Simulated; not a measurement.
**Screened interactions in KCoBr3 (cubic perovskite) (Pm-3m)**

How strongly is the local Coulomb interaction screened in KCoBr3 (cubic perovskite) (Pm-3m)?

Main program and level: unnamed code; non-magnetic PBE, then constrained RPA, plane waves, PAW.

The structure was built from a prototype and need not be the compound's stable phase.

## 1. Starting point

Symmetry: Pm-3m, No. 221, cubic system. Conventional cell: a = 5.044 Å, b = 5.044 Å, c = 5.044 Å, α = 90.00°, β = 90.00°, γ = 90.00°. Nearest to K lie 12 Br at 3.57 Å. Nearest to Co lie 6 Br at 2.52 Å. Nearest to Br lie 2 Co at 2.52 Å and 4 K at 3.57 Å. Farther neighbours and most contacts between anions are not listed.

The structure was relaxed with PBE. The structure type comes from a generator and need not be one that this composition takes. The structure was generated from a model, not taken from a measurement. The runs that relaxed it are not among those shown. The program's search for lower electronic states was switched off, so nothing shows that the state found is the lowest. The default PAW set here is soft_2. Its files were made with PBE.

## 2. PBE bands and orbital weights

This step: DFT, PBE, plane waves, PAW.

The input, input.yaml:

```yaml
crystal:
  lattice:
    - [0.0, -5.0437755, 0.0]
    - [0.0, 0.0, 5.0437755]
    - [-5.0437755, 0.0, 0.0]
  atoms:
    - { symbol: K, position: [0.0, 0.0, 0.0] }
    - { symbol: Co, position: [0.5, 0.5, 0.5] }
    - { symbol: Br, position: [0.5, 0.5, 0.0] }
    - { symbol: Br, position: [0.5, 0.0, 0.5] }
    - { symbol: Br, position: [0.0, 0.5, 0.5] }
kpoints:
  mp_grid: { grid: [6, 6, 6] }
  band_path:
    path:
      - [[0.0, 0.0, 0.0], [0.0, 0.5, 0.0], [0.5, 0.5, 0.0], [0.0, 0.0, 0.0], [0.5, 0.5, 0.5], [0.0, 0.5, 0.0]]
      - [[0.5, 0.5, 0.5], [0.5, 0.5, 0.0]]
    npoints: 10
hamiltonian:
  xc: pbe
scf:
  occupations: { method: gaussian, width: 0.08 }
  n_extra_bands: 19
  max_iter: 150
  lower_state_search: "off"
output:
  eigenvalues: true
  forces: true
  stress: true
  fatbands: true
  write_density: true
  write_potential: true
  elf: true
  volumetric_format: npy
```

Started as:

```console
$ dft run input.yaml --threads 4 --pin off --max-ram 9216MiB --backend cpu --events-out ev --progress --plain --runs-dir out
```

Numbers of over 12 decimals in the logs are rounded to 6 here.

The log of the run:

```text
scf.n_extra_bands = 19 over 24 filled bands (N_el = 47.0): the run solves 43 bands
Engine: dft, aarch64-unknown-linux-gnu
Pseudopotentials: kind: paw
Pseudopotential: K, paw, valence charge 9, recommended cutoff 420 eV (normal), K.paw
Pseudopotential: Co, paw, valence charge 17, recommended cutoff 420 eV (normal), Co.paw
Pseudopotential: Br, paw, valence charge 7, recommended cutoff 420 eV (normal), Br.paw
Functional definition: PBE
  parameter kappa = 0.804
  parameter beta = 0.066725
  exchange = pbe_x(kappa = kappa, mu = beta*pi^2/3)
  correlation = pbe_c(beta = beta)
Crystal: 5 atoms, lattice volume = 128.312 Å³
Basis set: ecut = 420 eV, 2517 PW (Γ), exchange–correlation on 72×72×72 points (8 copies of the dense FFT grid, shifted against one another)
Bands: 43, of which v1, the nominal top of the filled ones, is band 24 counted from 1 (23 counted from 0)
Symmetry: 48 space group operations
Space group: Pm-3m (ITA 221), of the structure as read, at distance tolerance 5.0e-5 Å
k-points: 20 of 216
Non-local potential: K, projectors of the file, l = 0: 3, l = 1: 2, l = 2: 2
Non-local potential: Co, projectors of the file, l = 0: 3, l = 1: 2, l = 2: 3, l = 3: 1
Non-local potential: Br, projectors of the file, l = 0: 2, l = 1: 2, l = 2: 2
PAW form: soft (Blöchl's): semilocal exchange-correlation on the pseudo side does not see the compensation charge
PAW one-centre angular grid: K, 110 points (default); XC on 64 Gauss nodes
PAW one-centre angular grid: Co, 590 points (default); XC on 64 Gauss nodes
PAW one-centre angular grid: Br, 110 points (default); XC on 64 Gauss nodes
Initial density: superposition of atomic densities (neutral atoms: chi_scale 0, normalization atom), corrected by the library's trained network
Initial wavefunctions: pseudopotential atomic-orbital guess
Functional: x = pbe(κ = 0.804, μ = 0.219515), c = pbe(β = 0.066725)
SCF iter   1: F=—  HF=-15016.999800 eV  |F-HF|=—  |Δ(HF+E_count)|=         —  Δρ=1.06e-2  dr2=3.90e-2  ethr=1.77e-3  ⟨swp⟩=6.4  Hψ=4188  notcnv=0  defer=150
preconditioner: auto → LDOS  [insulator: Δε(μ)=0.121 eV  Ē_g=14.240 eV  σ=0.080 eV  W_gap=0.58  n_scr=26 (ndim 8)  ℏωp=19.9 eV  f_vac=0.022  D(μ)=2.97/eV (n_scr^D=18)  ε∞_Penn≈3.0  β→1.0]
SCF iter   2: F=—  HF=-15016.997667 eV  |F-HF|=—  |Δ(HF+E_count)|=   2.13e-3  Δρ=3.28e-3  dr2=7.05e-3  ethr=8.30e-5  ⟨swp⟩=2.4  Hψ=1378  notcnv=0  defer=221
SCF iter   3: F=—  HF=-15016.996886 eV  |F-HF|=—  |Δ(HF+E_count)|=   7.82e-4  Δρ=1.95e-3  dr2=2.37e-3  ethr=1.50e-5  ⟨swp⟩=2.0  Hψ=1119  notcnv=0  defer=221
SCF iter   4: F=—  HF=-15016.996317 eV  |F-HF|=—  |Δ(HF+E_count)|=   5.68e-4  Δρ=4.35e-4  dr2=1.26e-4  ethr=5.05e-6  ⟨swp⟩=2.6  Hψ=914  notcnv=0  defer=221
SCF iter   5: F=—  HF=-15016.996267 eV  |F-HF|=—  |Δ(HF+E_count)|=   5.06e-5  Δρ=7.23e-5  dr2=1.13e-5  ethr=2.68e-7  ⟨swp⟩=2.0  Hψ=1086  notcnv=0  defer=221
SCF iter   6: F=—  HF=-15016.996270 eV  |F-HF|=—  |Δ(HF+E_count)|=   3.68e-6  Δρ=5.39e-5  dr2=3.82e-6  ethr=2.40e-8  ⟨swp⟩=2.3  Hψ=1051  notcnv=0  defer=221
SCF iter   7: F=-15016.996270 eV  HF=-15016.996270 eV  |F-HF|=8.60e-9  |Δ(HF+E_count)|=   5.30e-7  Δρ=4.10e-6  dr2=1.77e-8  ethr=2.13e-10  ⟨swp⟩=17.4  Hψ=7238  notcnv=0
SCF 1 converged in 7 iterations: F = -15016.996270 eV  dr2 = 1.77e-8
  greatest PAW one-centre occupation: 1.002 electrons in one spin orbital (limit 2), on the Co atom at site 1 (counted from 0), in its partial waves of l = 1
NSCF: frozen V_eff on 62 k-points
SCF converged after 7 iterations
Free energy (F): -15016.996270 eV
Harris-Foulkes:  -15016.996270 eV  (|F-HF|=8.60e-9)
Internal energy: -15016.984271 eV  (E = F + TS)
E sigma→0 (E₀):  -15016.990271 eV
Entropy (-TS):   -0.011998 eV (-2.400 meV/atom)
Fermi energy:    5.345053 eV
--- Per-component energies (eV) ---
  E_band       = -563.118424
  E_kinetic    = 1103.669161
  E_local      = -6046.230533  (includes V_loc(G=0)·N_el)
  E_nonlocal   = 689.637058
  E_hartree    = 2464.214315
  E_xc         = -1084.757522
  E_vxc        = -677.014076  (∫ρ·V_xc dr)
  E_paw        = -9042.737029  (= ΣΔE_a)
  E_vpaw       = -561.616682  (= ΣTr[D̂ρ^β])
  E_aug_tail   = 0.000118  (compensation charges beyond the density's cutoff)
  E_ewald      = -3100.779840
  E_smearing   = -0.011998  (= −TS)
  E_closure    = 0.000000  (closes the sum)
  Σ components = -15016.996270   (vs F -15016.996270, Δ=0.00e0)
--- Forces (eV/Å), atoms counted from 1 ---
  atom   1  K      0.00000000     0.00000000    -0.00000000
  atom   2  Co    -0.00000000     0.00000000     0.00000000
  atom   3  Br    -0.00000000     0.00000000    -0.00000000
  atom   4  Br    -0.00000000     0.00000000     0.00000000
  atom   5  Br    -0.00000000     0.00000000    -0.00000000
  max |Σ_I F_I| component: 2.67e-28 eV/Å
--- Stress (GPa, compression-positive) ---
        0.017710       0.000000       0.000000
        0.000000       0.017710      -0.000000
        0.000000       0.000000       0.017710
  P = ⅓ Tr σ = 0.0177 GPa (0.177 kbar)
--- Band table (eV; the first three rows and the last of 20) ---
  k-point 0: bands = [... 20 lower, 4.5398, 4.5398, 4.5398, 4.8003, 4.8003, 7.6683, 9.0670, 10.4765, ... 15 higher]
  k-point 1: bands = [... 20 lower, 4.5425, 4.8011, 4.8076, 4.8076, 5.1224, 8.2081, 9.5089, 10.6929, ... 15 higher]
  k-point 2: bands = [... 20 lower, 4.5478, 4.8023, 5.1152, 5.1152, 5.3573, 9.5599, 10.5195, 11.2195, ... 15 higher]
  k-point 19: bands = [... 20 lower, 5.2597, 5.2597, 5.2597, 7.2336, 7.2336, 9.8996, 10.7025, 10.7025, ... 15 higher]
```

Run time: 5.1 s. Hardware: 4 threads of Arm Neoverse V2, shared host; peak memory 0.52 GiB; 18 s of CPU time.

Reading the cycles: dr2 is the Hartree energy of the density residual (eV), the measure of convergence; HF is the Harris–Foulkes estimate of the energy, which meets the free energy F at convergence.

This step gave:

- pressure: 0.01771 GPa

Electronic bands along the path, in eV, zero at the Fermi level:

```
    point  band 21  band 22  band 23  band 24  band 25  band 26  band 27  band 28
        Γ    -0.81    -0.81    -0.81    -0.54    -0.54     2.32     3.72     5.13
  halfway    -0.80    -0.54    -0.36    -0.36    -0.08     3.47     4.64     5.60
        X    -0.79    -0.54    -0.12    -0.12     0.07     5.53     5.84     5.87
  halfway    -0.37    -0.36    -0.15    -0.12     0.99     5.85     6.35     6.53
        M    -0.34    -0.13    -0.13    -0.12     1.88     6.60     6.80     6.80
  halfway    -0.39    -0.37    -0.37    -0.31     0.62     4.12     5.32     6.20
        Γ    -0.81    -0.81    -0.81    -0.54    -0.54     2.32     3.72     5.13
  halfway    -0.37    -0.30    -0.30     0.59     0.59     4.52     5.46     6.43
        R    -0.09    -0.09    -0.09     1.89     1.89     4.55     5.36     5.36
  halfway    -0.32    -0.15    -0.13     0.52     1.14     5.69     5.93     6.46
        X    -0.79    -0.54    -0.12    -0.12     0.07     5.53     5.84     5.87
jump to R    -0.09    -0.09    -0.09     1.89     1.89     4.55     5.36     5.36
  halfway    -0.13    -0.13    -0.10     0.69     1.88     5.24     6.06     6.06
        M    -0.34    -0.13    -0.13    -0.12     1.88     6.60     6.80     6.80
```

Of the projections kept (Co 3d, Br 4p), the largest for each band there; the rest of the weight can lie on other orbitals:

```
point     band 21     band 22     band 23     band 24     band 25     band 26     band 27     band 28
    Γ  Co 3d 0.97  Co 3d 0.97  Co 3d 0.97  Co 3d 0.96  Co 3d 0.96           -           -           -
    X  Co 3d 0.98  Co 3d 0.96  Co 3d 0.81  Co 3d 0.81  Co 3d 0.74  Br 4p 0.13  Br 4p 0.12  Br 4p 0.08
    M  Co 3d 0.88  Co 3d 0.82  Co 3d 0.82  Co 3d 0.89  Co 3d 0.57  Br 4p 0.05           -           -
    Γ  Co 3d 0.97  Co 3d 0.97  Co 3d 0.97  Co 3d 0.96  Co 3d 0.96           -           -           -
    R  Co 3d 0.88  Co 3d 0.88  Co 3d 0.88  Co 3d 0.57  Co 3d 0.57           -           -           -
    X  Co 3d 0.98  Co 3d 0.96  Co 3d 0.81  Co 3d 0.81  Co 3d 0.74  Br 4p 0.13  Br 4p 0.12  Br 4p 0.08
```

ELF in the ac plane at fractional y = 0.500, with atoms of Co and Br within 0.2 Å of it. It is the smooth field of the valence electrons, not physical close to the nuclei.

Ten even steps from '_' (0.01) to '@' (0.97), each cell a mean:
```
____::**%%%%::__++%%%%==____
..____--##%%####%%%%++..____
**==..__::++####**==..__::++
%%%%++................--**%%
%%%%##==....::::::..::**%%%%
__==%%++..::##%%++..::####::
__::##++..::@@@@**..--##**__
==##%%++..::==++--..::**%%++
@@%%**--......__......==%%@@
%%**--....--====--::....==##
--..__..++##%%%%%%**--____::
____..++%%%%++--##%%##--____
____::##@@##____--%%%%++..__
```
Columns run along a (5.0 Å), rows up along c (5.0 Å). Atoms in or near the plane, at fractional coordinates: Co at (0.50, 0.50), Br at (0.50, 0.00), Br at (0.00, 0.50).

Valence density in the ac plane at fractional y = 0.500, with atoms of Co and Br within 0.2 Å of it. It is the smooth field of the valence electrons, not physical close to the nuclei.

Ten steps, logarithmic in the rise over the least value, from '0' (0 e/Å³) to '9' (42 e/Å³), each cell a mean:
```
00001221221000
00001222210000
00000111100000
11000011100011
22100133210122
12211478621122
02211489721121
22211256411122
21100111100012
10000011100000
00000122110000
00001222221000
00001210221000
```
Columns run along a (5.0 Å), rows up along c (5.0 Å). Atoms in or near the plane, at fractional coordinates: Co at (0.50, 0.50), Br at (0.50, 0.00), Br at (0.00, 0.50).

## 3. Constrained RPA: Co d, bands v4 to c1, 4×4×4 mesh, medium accuracy

Constrained RPA screens the interaction with every transition except those inside the target bands, which a later many-body model would treat itself.

This step: constrained RPA on PBE, plane waves, PAW.

input.yaml, the sections that differ from step 2:

```yaml
kpoints:
  mp_grid: { grid: [6, 6, 6] }
output:
  crpa:
    kmesh: [4, 4, 4]
    target_bands: [v4, c1]
    projections: [{ species: Co, l: d, shell: 3 }]
  local_orbitals:
    kmesh: [8, 8, 8]
    orbitals: [{ species: Co, l: d, shell: 3 }]
    window: { bands: [v4, c1] }
    seedname: lo
# crystal, hamiltonian, scf: as in step 2
```

The log of the run:

```text
[...]
Crystal: 5 atoms, lattice volume = 128.312 Å³
Basis set: ecut = 420 eV, 2517 PW (Γ)
Bands: 43, of which v1, the nominal top of the filled ones, is band 24 counted from 1 (23 counted from 0)
Symmetry: 48 space group operations
[...]
k-points: 20 of 216
[...]
SCF iter   1: F=—  HF=-15016.999849 eV  |F-HF|=—  |Δ(HF+E_count)|=         —  Δρ=1.06e-2  dr2=3.90e-2  ethr=1.77e-3  ⟨swp⟩=6.4  Hψ=4188  notcnv=0  defer=150
[...]
SCF iter   7: F=-15016.996296 eV  HF=-15016.996296 eV  |F-HF|=1.75e-8  |Δ(HF+E_count)|=   4.80e-7  Δρ=4.49e-6  dr2=2.46e-8  ethr=2.13e-10  ⟨swp⟩=11.0  Hψ=4685  notcnv=0
SCF 1 converged in 7 iterations: F = -15016.996296 eV  dr2 = 2.46e-8
[...]
NSCF: frozen V_eff on 38 k-points
[...]
cRPA screening: q 1/64
cRPA screening: q 2/64
cRPA screening: q 8/64 (q-point 3)
cRPA screening: q 11/64 (q-point 6)
cRPA screening: q 23/64 (q-point 7)
cRPA screening: q 35/64 (q-point 11)
cRPA screening: q 38/64 (q-point 22)
cRPA screening: q 46/64 (q-point 23)
cRPA screening: q 58/64 (q-point 27)
cRPA screening: q 64/64 (q-point 43)
SCF converged after 7 iterations
Free energy (F): -15016.996296 eV
[...]
Internal energy: -15016.984293 eV  (E = F + TS)
E sigma→0 (E₀):  -15016.990295 eV
Entropy (-TS):   -0.012003 eV (-2.401 meV/atom)
Fermi energy:    5.345107 eV
[...]
--- Band table (eV; the first three rows and the last of 20) ---
  k-point 0: bands = [... 20 lower, 4.5398, 4.5398, 4.5398, 4.8004, 4.8004, 7.6682, 9.0672, 10.4766, ... 15 higher]
  k-point 1: bands = [... 20 lower, 4.5425, 4.8011, 4.8077, 4.8077, 5.1224, 8.2080, 9.5090, 10.6931, ... 15 higher]
  k-point 2: bands = [... 20 lower, 4.5479, 4.8023, 5.1153, 5.1153, 5.3574, 9.5599, 10.5196, 11.2196, ... 15 higher]
  k-point 19: bands = [... 20 lower, 5.2598, 5.2598, 5.2598, 7.2337, 7.2337, 9.8997, 10.7024, 10.7024, ... 15 higher]
--- cRPA (band scheme, projected local orbitals): target bands 21..25 (1-based), 5 Wannier function(s), 4×4×4 mesh, 50 bands' worth read of 55 solved, ecut_chi 136.0 eV, v(q+G=0) probe_charge, pair densities all_electron ---
  bands read: the sum over 50 bands ends inside a degenerate multiplet in 7 slots, whose members it reads at an even weight; the widest, k=0: bands 50 to 52 (counted from 1) at 1/3 each
  χ-basis size per q: N_G = 446..480
  window electrons = 7.0000, filled by tetrahedron_uncorrected; constrained ε̄⁻¹(q = 0, 0) head = 0.245035; min gauge Gram eig = 0.5696
  Kanamori averages over each shell's own Wannier functions (sites counted from 0, functions from 1):
    Site 1, 3D, 5 of 5 d orbitals (Wannier functions 1, 2, 3, 4, 5; wannier90's mr 1, 2, 3, 4, 5):
      screened: U = 3.7388 eV, U' = 2.7757 eV, J = 0.4758 eV
      screened d-shell averages: U_bar = F0 = 2.9683 eV, J_bar = 0.6684 eV
      screened, to within: U = 4.0e-3 eV, U' = 4.0e-3 eV, J = 6.4e-4 eV
      screened d-shell averages, to within: U_bar = 3.0e-3 eV, J_bar = 8.9e-4 eV
      bare: V = 18.5692 eV, V' = 17.2883 eV, J = 0.6051 eV
      bare d-shell averages: V_bar = F0 = 17.5444 eV, J_bar = 0.8613 eV
  Hermiticity witness max|P − P†| over intra, direct and exchange elements: 1.07e-14 eV (screened), 3.55e-15 eV (bare)
  Reality witness max|Im| over intra, direct and exchange elements: 1.65e-18 eV (screened), 2.95e-19 eV (bare)
```

The job ended after 2.9 min (4 threads; peak memory 0.8 GiB; 11 min of CPU time).

Numbers from this step:

| Item | Value |
| --- | --- |
| U | 3.739 eV |
| U prime (inter-orbital) | 2.776 eV |
| J | 0.4758 eV |
| bare V | 18.57 eV |
| bare J | 0.6051 eV |
| stated bound on U | 0.003960 eV |
| U over bare V | 0.2013 |
| electrons in the window | 7.000 |
| head of the constrained inverse dielectric matrix | 0.2450 |
| least eigenvalue of the projection's overlap | 0.5696 |
| target functions | 5 |
| bands in the sums | 50 |
| r.m.s. miss of the model bands | 0.001864 eV |
| width of the target bands | 2.694 eV |
| weight of the projected orbitals in the window | 0.8172 |

On the Co d shell, screening brings the on-site interaction from 18.6 eV down to U = 3.74 eV.

Kanamori averages over each shell's functions. Crpa shells, by row:

```
site  element  shell  orbitals  U (eV)  U' (eV)  J (eV)  bare V (eV)  bare V' (eV)  bare J (eV)  bound on U (eV)
   2       Co     3D         5   3.739    2.776  0.4758        18.57         17.29       0.6051          0.00396
```

Density-density elements U_iijj, eV. U matrix, by row:

```
   orbital  Co2 dz2  Co2 dxz  Co2 dyz  Co2 dx2-y2  Co2 dxy
   Co2 dz2    3.326    2.895    2.895       2.339    2.541
   Co2 dxz    2.895    4.014    2.918       2.659    2.918
   Co2 dyz    2.895    2.918    4.014       2.659    2.918
Co2 dx2-y2    2.339    2.659    2.659       3.326    3.013
   Co2 dxy    2.541    2.918    2.918       3.013    4.014
```

Exchange elements U_ijji, eV. J matrix, by row:

```
   orbital  Co2 dz2  Co2 dxz  Co2 dyz  Co2 dx2-y2  Co2 dxy
   Co2 dz2        -    0.375    0.375       0.493    0.554
   Co2 dxz    0.375        -    0.553       0.494    0.553
   Co2 dyz    0.375    0.553        -       0.494    0.553
Co2 dx2-y2    0.493    0.494    0.494           -    0.315
   Co2 dxy    0.554    0.553    0.553       0.315        -
```

Projected local orbitals of the target window. The electronic bands at the labelled points (eV, zero at the Fermi level; # counts the bands kept):

```
    point     #1     #2     #3     #4     #5
        Γ  -0.81  -0.81  -0.81  -0.54  -0.54
  halfway  -0.80  -0.54  -0.36  -0.36  -0.08
        X  -0.79  -0.54  -0.12  -0.12   0.07
  halfway  -0.37  -0.36  -0.15  -0.12   0.99
        M  -0.34  -0.13  -0.13  -0.12   1.88
  halfway  -0.39  -0.37  -0.37  -0.31   0.62
        Γ  -0.81  -0.81  -0.81  -0.54  -0.54
  halfway  -0.37  -0.30  -0.30   0.59   0.59
        R  -0.09  -0.09  -0.09   1.89   1.89
  halfway  -0.32  -0.15  -0.13   0.52   1.14
        X  -0.79  -0.54  -0.12  -0.12   0.07
jump to R  -0.09  -0.09  -0.09   1.89   1.89
  halfway  -0.13  -0.13  -0.10   0.69   1.88
        M  -0.34  -0.13  -0.13  -0.12   1.88
```

The same for Kohn-Sham, solved directly:

```
point     #1     #2     #3     #4     #5
    Γ  -0.81  -0.81  -0.81  -0.54  -0.54
    X  -0.79  -0.54  -0.12  -0.12   0.07
    M  -0.34  -0.13  -0.13  -0.12   1.88
    Γ  -0.81  -0.81  -0.81  -0.54  -0.54
    R  -0.09  -0.09  -0.09   1.89   1.89
    X  -0.79  -0.54  -0.12  -0.12   0.07
    R  -0.09  -0.09  -0.09   1.89   1.89
    M  -0.34  -0.13  -0.13  -0.12   1.88
```

The first set of electronic bands as a text plot (rows in eV):

```
    1.8 |              **                    ****         *******
    1.7 |             *                          *
    1.6 |                *                        *
    1.5 |            *                      *    *
    1.4 |                                          *       *
    1.3 |           *     *                *
    1.2 |                                         * *
    1.0 |                                                   *
    0.9 |                  **            **
    0.8 |                                          * *
    0.7 |          *                                         *
    0.6 |                    *          *             *
    0.5 |         *                                 *
    0.4 |                                              *
    0.3 |                     *        *             *
    0.1 |        *                                      *
    0.0 |     ***              *     **                  *    *
   -0.1 |   ** **********                   *********************
   -0.2 |     *   ***** ***              ****     *****       **
   -0.3 |  * *      **********  *   *   ***         *  *        *
   -0.4 | * *     **       ******      **            *
   -0.5 |**********           ** *** **               * **
   -0.6 | *                    **   *                  *
   -0.7 |*********               ***                    **
         Γ      X      M          Γ            R        X|R     M
```

Onsite levels, by row:

```
   orbital  level less Fermi level (eV)
   Co2 dz2                       0.4514
   Co2 dxz                      -0.2766
   Co2 dyz                      -0.2766
Co2 dx2-y2                       0.4514
   Co2 dxy                      -0.2766
```

Largest distinct elements between sites. Hoppings, by row:

```
      from          to    cell  distance (Å)   t (eV)
   Co2 dz2     Co2 dz2  0 -1 0         5.044  -0.3785
Co2 dx2-y2  Co2 dx2-y2  -1 0 0         5.044  -0.2857
Co2 dx2-y2     Co2 dz2   1 0 0         5.044  -0.1608
   Co2 dz2     Co2 dz2   0 0 1         5.044  -0.1001
Co2 dx2-y2  Co2 dx2-y2  -1 0 1         7.133   0.0774
   Co2 dxy     Co2 dxy  -1 0 0         5.044  -0.0713
   Co2 dz2     Co2 dz2   0 1 1         7.133   0.0512
Co2 dx2-y2     Co2 dz2  0 1 -1         7.133  -0.0454
   Co2 dxy     Co2 dxy  1 0 -1         7.133  -0.0397
   Co2 dz2     Co2 dz2   0 2 0         10.09  -0.0347
   Co2 dz2     Co2 dz2  -1 0 1         7.133  -0.0274
Co2 dx2-y2  Co2 dx2-y2  0 0 -2         10.09  -0.0259
```

(Part 1 of 2 ends here.)

[Paths, hosts, dates, memory and timing lines, banners, echoed tables and standing remarks are left out of the program output.]

[Logs are printed without paths, hosts, clocks, repeated set-up lines and the standing remarks that a program may print on its own settings, such as how far it seeks lower states.]

[Runs of the session that timed out or met a known fault of the program may be left out.]

[Hosts, paths, dates, database ids (printed as entryN), source tags and the programs' standing remarks are cut or masked in the printed files.]
